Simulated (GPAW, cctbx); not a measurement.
## BaCr2H2: deformation density and structure factors from DFT

Aim: compute the bonding part of the density of BaCr2H2, find which reflections carry it, and see how it biases an ordinary refinement.

The cell comes from substitution in a known structure type and wasn't matched to any measured phase. All numbers below are calculated.

### 1. Relax the structure

The density hangs on the geometry, so cell and atoms are relaxed first, with the symmetry held. The cutoff is set higher than for the density because stress converges slowly with plane waves.

Settings: GPAW 26.7.0, PBE, 670 eV, 5×5×4 k-points (along the axes of the calculation cell), Fermi–Dirac width 0.1 eV, spin-polarised, BFGS to 0.03 eV/Å.

```text
cell
1.0
     4.371000000    0.000000000    0.000000000
    -2.185500000    3.785397040    0.000000000
     0.000000000    0.000000000    4.768000000
Ba Cr H
1 2 2
Direct
0.000000000 0.000000000 0.000000000
0.666666667 0.333333333 0.532500000
0.333333333 0.666666667 0.467500000
0.666666667 0.333333333 0.878400000
0.333333333 0.666666667 0.121600000
```

```console
$ OMP_NUM_THREADS=1 mpirun -n 4 gpaw python run.py > gpaw.log
```

```text
BFGS:    0      -24.623600        0.823928
BFGS:    1      -24.660104        0.794996
BFGS:    2      -24.788709        0.715948
BFGS:    3      -24.830705        0.833183
...
BFGS:   16      -25.643086        0.097246
BFGS:   17      -25.644242        0.046838
BFGS:   18      -25.644778        0.012655
cell  3.8618 3.8618 5.9241  90.00 90.00 120.00
volume 76.511 A^3, largest force 0.010 eV/A, largest stress 0.12 GPa
```

The cell moved far, while the k-mesh and basis were chosen for the start, so the final shape may be somewhat biased.

After 18 steps the volume has changed by -3.0 % and the energy by -1.021 eV; the largest stress left is 0.12 GPa. It took 7.2 min on 4 cores of Intel(R) Xeon(R) Platinum 8488C (Sapphire Rapids) (shared host), peak memory 1.3 GiB.

Relaxed structure: P-3m1 (no. 164), a = 3.8618 Å, b = 3.8618 Å, c = 5.9241 Å, α = 90.00°, β = 90.00°, γ = 120.00°.

| atom | mult. | x | y | z |
| --- | --- | --- | --- | --- |
| Ba1 | 1 | 0 | 0 | 0 |
| Cr1 | 2 | 2/3 | 1/3 | 0.5250 |
| H1 | 2 | 2/3 | 1/3 | 0.8030 |

### 2. Density and charge transfer

X-rays see the whole electron density, so the PAW density is rebuilt with its core regions. Subtracting spherical free atoms from the same code cancels the cores and leaves the deformation density Δρ, the part due to bonding.

Settings: PBE, 550 eV, 7×7×4 k-points (along the axes of the calculation cell), Fermi–Dirac width 0.1 eV, spin-polarised; primitive cell of 5 atoms.

```console
$ OMP_NUM_THREADS=1 mpirun -n 4 gpaw python run.py > gpaw.log
```

```text
|iter:   1|       0s |  -27.512883 | +0.10 |       |  +6.0170|
|iter:   2|       2s |  -26.260832 | -1.42 | -0.51 |  +5.8580|
|iter:   3|       4s |  -24.870447 | -0.71 | -0.56 |  +4.3379|
...
|iter:  13|      29s |  -25.563010c| -6.50 | -4.17c|  +0.0001|
|iter:  14|      32s |  -25.563010c| -7.08 | -4.54c|  -0.0000|
|iter:  15|      34s |  -25.563010c| -7.57c| -5.05c|  +0.0000|
```

```text
grid (42, 42, 70)  electrons 106.000  moved by bonding 1.009 e
deformation density beyond 0.5 A of the nuclei: max 0.186, min -0.257 e/A^3
atom        x       y       z   Voronoi charge  moment
Ba1    0.0000  0.0000  0.0000      0.136       0.00
Cr2    0.6667  0.3333  0.5250      0.096       0.00
Cr3    0.3333  0.6667  0.4750      0.096       0.00
H 4    0.6667  0.3333  0.8030     -0.164       0.00
H 5    0.3333  0.6667  0.1970     -0.164       0.00
mean inner potential of superposed free atoms 20.245 V
total magnetic moment 0.000 muB
```

Deformation density in a plane through the shortest contact of the Cr atom at the origin, in 0.01 e/Å³ (clipped at ±99); x from -1.6 to 3.2 Å, y from 2.4 down to -2.4 Å:

```text
  .   8 -13   .   .   . -15  -9  -2  -1  -1  -2  -3  -3  -2   2
  .   7 -12   .   .   . -13  -7  -2  -1  -1  -2  -3  -3  -2   2
  7   3  -1  -3  -5   2   2   1   1   0  -1  -2  -3  -3  -3  -1
  2   3   6  10  13  13  10   6   3   1   0  -1  -2  -3  -3  -2
  1   2   4   7   9   7   5   3   3   4   4   1  -1  -3  -3  -3
  0  -1  -4  -7 -10   . -18  -8   5  15   .  10   2  -2  -3  -3
 -1  -3 -10 -18   .   .   . -15   9   .   .   .   4  -1  -3  -3
 -1  -1  -5 -10  -9   .  -5  -8   4  15   .  10   2  -1  -3  -3
  0   0   0  -2  -4  -4  -4  -3   0   3   3   2   0  -1  -2  -2
 -1   0   0   0   0  -1  -1  -1  -1  -1   0   0   0   1   1   1
 -1  -1   0   0   0   0   0  -1  -1  -2  -1   0  -1  -3  -3  -1
 -2  -1  -1  -1   0   0  -1  -1  -2  -2  -1  -1  -4   .   .  -2
 -2  -2  -1  -1   0   0  -1  -1  -2  -2  -1  -1  -3   .   .  -2
```

Atoms in or within 0.15 Å of the plane: Ba (2.8, -2.2), Cr (0.0, 0.0), Cr (-0.3, 2.2), H (1.6, 0.0) Å. Dots mark points within about 0.45 Å of a nucleus; large values next to them are atomic features.

H gains most (-0.16 e) and Ba loses most (+0.14 e), as electronegativity suggests. Such charges fall far short of formal ones, since overlapping free atoms already put density on their neighbours. Along the shortest contact from the Cr atom at the map's origin, Cr–H at 1.65 Å, Δρ is -0.03 e/Å³ at the midpoint; the highest value on the line, +0.20, lies at the edge of the range, 0.5 Å from H, and is an atomic rather than a bond feature: little sits at the middle, as in a polar contact, whose build-up shifts to the more electronegative atom. At the midpoints of other shortest contacts it is +0.14 (Cr–Cr, 2.25 Å), 0.00 (Ba–H, 2.52 Å) and -0.03 (H–H, 3.23 Å) e/Å³. Point values carry grid noise of about 0.01 e/Å³. The moments given at the start die out. The run needed 15 iterations, 48 s.

### 3. From the density to structure factors

The Fourier components of Δρ, added to those of the free atoms, give the static X-ray structure factors; the Mott–Bethe relation turns them into the Fourier components V of the potential that fast electrons feel.

```text
static structure factors of the conventional cell: F in electrons, V (Mott-Bethe) in volts
   h  k  l      d  |F| table  |F| free   |F| DFT   change   |V| free  |V| DFT  change %
   0  0  1  5.9241     8.653     8.778     8.796    0.018     0.982    0.945     -3.8
   1  0  0  3.3444    27.124    27.350    27.263   -0.088     2.445    2.504      2.4
   0  0  2  2.9621    82.398    82.386    81.780   -0.606     9.297    9.615      3.4
   1  0  1  2.9124    58.952    59.121    58.662   -0.458     6.154    6.387      3.8
   1  0 -1  2.9124    71.520    71.219    71.425    0.206     8.284    8.179     -1.3
   1  0  2  2.2174    35.596    35.700    35.722    0.022     2.960    2.954     -0.2
   1  0 -2  2.2174    18.036    17.974    18.563    0.589     1.238    1.064    -14.0
   0  0  3  1.9747    11.213    11.592    11.428   -0.164     0.008    0.031        -
   1  1  0  1.9309    74.275    73.922    73.680   -0.241     7.165    7.219      0.8
   1  1  1  1.8358     9.113     9.188     9.634    0.446     0.012    0.079        -
   1  0  3  1.7004    41.097    40.928    41.194    0.266     3.351    3.305     -1.4
   1  0 -3  1.7004    64.288    64.262    64.054   -0.208     5.527    5.563      0.7
   2  0  0  1.6722    23.321    23.491    23.707    0.216     1.258    1.222     -2.9
   1  1  2  1.6176    65.542    65.678    65.228   -0.450     5.391    5.462      1.3
```

The largest X-ray change is -0.61 e on 002, 0.7 % of |F|. For electrons V goes as (Z − F)/g², so a change of F counts against Z − F, which is small at low angle and wherever the atoms' terms cancel: |V| of 1 0 -2 moves by -14.0 % (1.24 to 1.06 V) against +3.3 % in |F|. The last three rows still change by up to 0.45 e; the table stops while the angles are still low. The tabulated Hartree–Fock atoms differ from the free DFT atoms by up to 0.38 e, so the choice of reference atom matters too.

### 4. The functional ladder

The same geometry is run with other functionals, to see whether the bonding signal is larger than the spread between approximations. Free atoms are LDA for LDA and PBE otherwise; meta-GGAs and hybrids keep PBE cores. Any other changed setting is in the row's label.

| run | ΔF 002 (e) | ΔF 1 0 -2 (e) | ΔF 101 (e) | q(H) (e) | moved (e) | time |
| --- | --- | --- | --- | --- | --- | --- |
| PBE | -0.606 | +0.589 | -0.458 | -0.164 | 1.009 | 48 s |
| LDA | -0.593 | +0.573 | -0.449 | -0.161 | 1.004 | 47 s |
| r2SCAN | -0.634 | +0.619 | -0.481 | -0.169 | 1.110 | 96 s |

At the base's settings ΔF(002) spans -0.634 to -0.593 e, a spread of 7 % of the PBE value; over the three listed reflections the spread is at most 8 %, so sign and size hold across the functionals. Times are from shared hosts.

### 5. What a spherical-atom refinement makes of it

Routine crystallography fits spherical atoms. To see the bias, intensities are simulated from tabulated atoms plus the DFT change ΔF, so that bonding alone can misfit (3560 reflections of the full sphere, merged to the counts below, to 0.45 Å, 1.5 % proportional noise plus counting noise, assumed isotropic U as listed, Δρ smeared by the mean U) and refined with cctbx over different ranges.

```
                    range  data      R1  GooF  U Ba1 (true 0.0045)  U Cr1 (true 0.0062)  U H1 (true 0.0175)  largest shift (Å)  Δρ max, min (e/Å³)
                 all data   381  0.0042  1.12               0.0045               0.0062              0.0008             0.0093         0.38, -0.49
 low resolution, d > 0.84    69  0.0049  1.77               0.0043               0.0062              0.0121             0.0009         0.38, -0.21
     high order, d < 0.75   288  0.0037  0.93               0.0045               0.0062              0.0061             0.0041         0.24, -0.30
occupancies free, d > 0.7   114  0.0037  1.17               0.0044               0.0058              0.0116             0.0293         0.28, -0.27
```

With all data GooF is 1.12, diluted by the many high-angle data; the misfit shows at low resolution; the top residual peak lies 0.34 Å from H and 1.31 Å from Cr. No U is off by more than 3 s.u. at low resolution. With Ba1 held at 1 and the scale free, the other occupancies refine to Cr1 0.991(0.002) and H1 1.334(0.099), on sites that are all full: they absorb part of the misfit, and only ratios to the fixed site mean anything.

### 6. Answer

Bonding moves 1.01 e in the primitive cell of BaCr2H2 and changes the structure factors of the conventional cell in the table above by at most 0.61 e (002, 0.7 %), and among reflections above 2 % of the strongest by up to 4.9 % (111). The shortest bond, Cr–H, has Δρ = -0.03 e/Å³ at its midpoint, low for a shared bond; with the charge transfer this is a polar contact. At the base's settings ΔF(002) spans -0.634 to -0.593 e, a spread of 7 % of the PBE value; over the three listed reflections the spread is at most 8 %, so sign and size hold across the functionals. With all data GooF is 1.12, diluted by the many high-angle data. Limits: static density, frozen cores, no spin–orbit coupling.

[Outputs are excerpts: Python notices, other lines and further rows are left out; steps that failed or that the build refused (PBEsol, TPSS) are not shown.]

[Logs are printed without paths, hosts, clocks, repeated set-up lines and the standing remarks that a program may print on its own settings, such as how far it seeks lower states.]
